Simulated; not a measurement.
## From PBE to G0W0: HfSeS (1T monolayer (Janus))

How far does one-shot GW move the PBE gap of HfSeS (1T monolayer (Janus))?

Calculated with an electronic-structure code; PBE, then G0W0 on it, plane waves, PAW.

Most raw output is cut from this account.

### Step 1. The starting structure

The cell holds 3 atoms: 1 Hf, 1 S and 1 Se. Cell: a = 3.718 Å, b = 3.718 Å, c = 29.200 Å, α = 90.0°, β = 90.0°, γ = 120.0°. Vacuum lies along c.

The structure was relaxed with PBE. The runs that relaxed it are not among those shown. Spin-orbit coupling is left out unless a step names it. The Coulomb interaction is cut off across the vacuum.

### Step 2. The PBE band structure

The cheap functional maps the bands first; the places of the edges decide which points the dearer methods must see.

This step: DFT, PBE, plane waves, PAW; PAW set soft_1.

input.yaml reads:

```yaml
crystal:
  lattice:
    - [3.7179336026, 0.0, 0.0]
    - [-1.8589668013, 3.2198249494, 0.0]
    - [0.0, 0.0, 29.2]
  atoms:
    - { symbol: Hf, position: [0.0, 0.0, 0.5040334804] }
    - { symbol: S, position: [0.3333333333, 0.6666666667, 0.5515380749] }
    - { symbol: Se, position: [0.6666666667, 0.3333333333, 0.4484619251] }
  periodic: [true, true, false]
kpoints:
  mp_grid: { grid: [6, 6, 1] }
  band_path:
    path:
      - [0, 0, 0]
      - [0.5, 0, 0]
      - [0.3333333333333, 0.3333333333333, 0]
      - [0, 0, 0]
    npoints: 10
hamiltonian:
  xc: pbe
  pseudopotentials: { kind: paw, paw: { folder: soft_1 } }
scf:
  occupations: { method: fermi_dirac, width: 0.02 }
  n_extra_bands: 5
output:
  eigenvalues: true
  write_density: true
  write_potential: true
  elf: true
  volumetric_format: npy
```

Run with:

```sh
$ dft run input.yaml --threads 4 --pin off --max-ram 17510MiB --backend cpu --events-out ev --progress --plain --runs-dir out
```

Wall time 5 s (4 threads of Arm Neoverse V2, shared host); peak memory 0.64 GiB; 19 s of CPU time.

Numbers from this step:

```yaml
filled_bands: 24
gap: 0.8535 eV
valence_top_at: Γ
conduction_bottom_at: M
least_direct_gap: 1.620 eV
cell_height: 29.2 Å
thickness_between_outer_atoms: 3.010 Å
ionisation_potential_top_face: 5.797 eV
electron_affinity_top_face: 4.944 eV
```

The gap is indirect, with the least direct gap 0.77 eV higher.

The electronic bands at the labelled points (eV, zero at the top of the highest nominally filled band):

| point | band 21 | band 22 | band 23 | band 24 | band 25 | band 26 | band 27 | band 28 |
| --- | --- | --- | --- | --- | --- | --- | --- | --- |
| Γ | -2.84 | -1.15 | 0.00 | 0.00 | 1.62 | 1.62 | 2.25 | 4.56 |
| halfway | -2.66 | -2.51 | -0.92 | -0.82 | 1.23 | 2.83 | 3.10 | 4.45 |
| M | -2.69 | -2.55 | -1.55 | -1.12 | 0.85 | 3.47 | 3.52 | 5.51 |
| halfway | -2.82 | -2.40 | -2.04 | -1.62 | 1.68 | 3.19 | 3.40 | 4.98 |
| K | -3.47 | -2.19 | -2.09 | -2.00 | 2.31 | 2.91 | 3.20 | 5.16 |
| halfway | -2.89 | -2.44 | -1.55 | -0.85 | 1.86 | 2.29 | 3.49 | 4.46 |
| Γ | -2.84 | -1.15 | 0.00 | 0.00 | 1.62 | 1.62 | 2.25 | 4.56 |

ELF in the ca plane at fractional y = 0.000, with atoms of Hf within 0.2 Å of it. It is the smooth field of the valence electrons, not physical close to the nuclei.

Values, 6 rows by 16 columns, each cell a mean:
```
0.00 0.00 0.00 0.00 0.00 0.01 0.07 0.15 0.61 0.63 0.11 0.04 0.00 0.00 0.00 0.00
0.00 0.00 0.00 0.00 0.00 0.06 0.37 0.56 0.26 0.26 0.52 0.27 0.03 0.00 0.00 0.00
0.00 0.00 0.00 0.00 0.01 0.18 0.64 0.73 0.41 0.44 0.76 0.52 0.08 0.00 0.00 0.00
0.00 0.00 0.00 0.00 0.01 0.15 0.59 0.72 0.34 0.36 0.73 0.47 0.06 0.00 0.00 0.00
0.00 0.00 0.00 0.00 0.00 0.03 0.24 0.42 0.34 0.34 0.36 0.17 0.01 0.00 0.00 0.00
0.00 0.00 0.00 0.00 0.00 0.00 0.04 0.10 0.67 0.70 0.07 0.03 0.00 0.00 0.00 0.00
```
Columns run along c (16.0 Å, from fractional 0.20 to 0.75 of the cell), rows up along a (3.7 Å). Atoms in or near the plane, at fractional coordinates: Hf at (0.50, 0.00).

Electrostatic potential energy in the ca plane at fractional y = 0.000, with atoms of Hf within 0.2 Å of it. With pseudopotentials it is smooth inside the atoms' cores, unlike the true potential.

Ten even steps from '0' (-33 eV) to '9' (0 eV), each cell a mean:
```
99999999999999999999861000037899999999999999
99999999999999999999874000268999999999999999
99999999999999999999887544678999999999999999
99999999999999999988888777888899999999999999
99999999999999999987778888887899999999999999
99999999999999999987788888888899999999999999
99999999999999999998887666788899999999999999
99999999999999999999875211468999999999999999
99999999999999999999872000047899999999999999
99999999999999999999861021037899999999999999
```
Columns run along c (16.0 Å, from fractional 0.20 to 0.75 of the cell; values clipped at the 3rd and 97th percentile), rows up along a (3.7 Å). Atoms in or near the plane, at fractional coordinates: Hf at (0.50, 0.00).

### Step 3. One-shot GW

G0W0 replaces the xc potential by the self-energy, built once from these orbitals. Only a window of levels is corrected, while the sums run over the empty bands that the input names. This step takes PAW set soft_1 files.

This step: G0W0 on PBE, plane waves, PAW; PAW set soft_1.

input.yaml, the sections that differ from step 2:

```yaml
kpoints:
  mp_grid: { grid: [6, 6, 1] }
scf:
  occupations: { method: fixed }
  convergence: { dr2_threshold: 1.0e-10 }
gw:
  n_empty_bands: 677
  ecut_chi: 90.0
  qp_bands: [v2, c2]
  qp_kpoints: band_edges
  screening: { model: contour_deformation }
# crystal, hamiltonian: as in step 2
# output: removed
```

The job ended after 12 min (4 threads; peak memory 8.4 GiB; 48 min of CPU time).

This step gave:

```yaml
bands_summed: 701
plane_waves_in_the_screening_matrix: 651
q_points_in_the_mesh: 36
g0w0_gap_on_the_mesh: 1.892 eV
k_of_the_valence_top: 0, 0, 0
k_of_the_conduction_bottom: 0, -0.5, 0
starting_gap_on_the_mesh: 0.8536 eV
z_at_the_valence_top: 0.7182
z_at_the_conduction_bottom: 0.7199
least_direct_g0w0_gap_on_the_computed_points: 2.755 eV
```

The gap on the mesh goes from 0.85 eV to 1.89 eV, a correction of +1.04 eV. Between the two edge states, bare exchange in place of the xc potential would open the gap by 6.27 eV, and correlation takes back 5.23 eV.

Limits: finite bands, cutoff and mesh; coarse mesh for a sheet; no spin-orbit coupling. v1 is the top filled band, c1 the lowest empty one. The levels before and after the correction (eV, zero at the valence-band top of each column):

```csv
,conduction bottom,valence top
Kohn-Sham,0.85,0.00
G0W0,1.89,0.00
```

```
                   level  occupation  energy (eV)
Kohn-Sham        Γ v2-v1           2        0.000
Kohn-Sham        Γ c1-c2           0        1.620
Kohn-Sham  (0 -0.5 0) v2           2       -1.551
Kohn-Sham  (0 -0.5 0) v1           2       -1.119
Kohn-Sham  (0 -0.5 0) c1           0        0.854
Kohn-Sham  (0 -0.5 0) c2           0        3.473
     G0W0        Γ v2-v1           2        0.000
     G0W0        Γ c1-c2           0        2.755
     G0W0  (0 -0.5 0) v2           2       -1.663
     G0W0  (0 -0.5 0) v1           2       -1.205
     G0W0  (0 -0.5 0) c1           0        1.892
     G0W0  (0 -0.5 0) c2           0        4.675
```

The parts of the quasiparticle energy at the two band edges (eV; QP = start + Σx + Σc − Vxc):

```
 run               edge  start      Σx     Σc     Vxc     Z     QP
G0W0        valence top  -5.81  -18.03   1.41  -16.06  0.72  -6.38
G0W0  conduction bottom  -4.96  -10.18  -3.82  -14.47  0.72  -4.49
```

### Step 4. Spin-orbit coupling

Spin-orbit coupling can split or shift the edges; a non-collinear run measures by how much.

This step: DFT, PBE with spin-orbit coupling, plane waves, PAW; PAW set soft_1.

input.yaml reads:

```yaml
crystal:
  lattice:
    - [3.7179336026, 0.0, 0.0]
    - [-1.8589668013, 3.2198249494, 0.0]
    - [0.0, 0.0, 29.2]
  atoms:
    - { symbol: Hf, position: [0.0, 0.0, 0.5040334804] }
    - { symbol: S, position: [0.3333333333, 0.6666666667, 0.5515380749] }
    - { symbol: Se, position: [0.6666666667, 0.3333333333, 0.4484619251] }
  periodic: [true, true, false]
kpoints:
  mp_grid: { grid: [9, 9, 1] }
  band_path:
    path:
      - [0, 0, 0]
      - [0.5, 0, 0]
      - [0.3333333333333, 0.3333333333333, 0]
      - [0, 0, 0]
    npoints: 10
hamiltonian:
  xc: pbe
  pseudopotentials: { kind: paw_fr, paw: { folder: soft_1 } }
scf:
  occupations: { method: fermi_dirac, width: 0.02 }
  n_extra_bands: 10
magnetization:
  noncollinear: true
  spin_orbit: true
output:
  eigenvalues: true
```

The job ended after 42 s (4 threads; peak memory 1.8 GiB).

This step gave:

```yaml
filled_bands: 48
gap: 0.7352 eV
valence_top_at: Γ
conduction_bottom_at: M
least_direct_gap: 1.468 eV
cell_height: 29.2 Å
thickness_between_outer_atoms: 3.010 Å
ionisation_potential_top_face: 5.674 eV
electron_affinity_top_face: 4.939 eV
```

The gap stands −0.12 eV against PBE.

With spin-orbit coupling the PBE gap goes from 0.853 eV to 0.735 eV, a change of −0.118 eV, read at the same corners and edge points and on the mesh. Added to the G0W0 gap, 1.892 eV, it gives 1.774 eV.

### Step 5. Results

```
PBE gap                    : 0.85 eV, indirect
G0W0 gap on the mesh       : 1.89 eV, from k = Γ to k = (0.000, -0.500, 0.000)
with the spin-orbit change : 1.77 eV
GW settings                : 6×6×1 mesh, 677 empty bands, screening to 90 eV, PAW set soft_1 files
known limits               : not at the basis limit; coarse mesh for a sheet
```

What this shows: The correction moves the gap on the mesh from 0.85 eV to 1.89 eV (+1.04 eV): the valence edge shifts by −0.56 eV and the conduction edge by +0.47 eV on the run's own scale; in a sheet such absolute shifts are far from their band limit. Z is 0.72 and 0.72 at the edges, as usual for well-defined quasiparticles. The GW step took 12 min, about 146 times the 5 s of the PBE step. The run is at finite bands, cutoff and mesh; with a second rung (338 bands and 54 eV gave 1.79 eV, 701 bands and 90 eV 1.89 eV), a line in one over the bands estimates the limit at 1.98 eV on this mesh. The mesh in the plane is coarse for a sheet; gap and any exciton binding can still move on denser ones.

[Paths, hosts, dates, memory and timing lines, banners, echoed tables and standing remarks are left out of the program output.]

[Logs are printed without paths, hosts, clocks, repeated set-up lines and the standing remarks that a program may print on its own settings, such as how far it seeks lower states.]

[Runs of the session that timed out or met a known fault of the program may be left out.]

[Cells called generated may have been cut or substituted from an entry of the Crystallography Open Database or the Materials Project.]

[Hosts, paths, dates, database ids (printed as entryN), source tags and the programs' standing remarks are cut or masked in the printed files.]
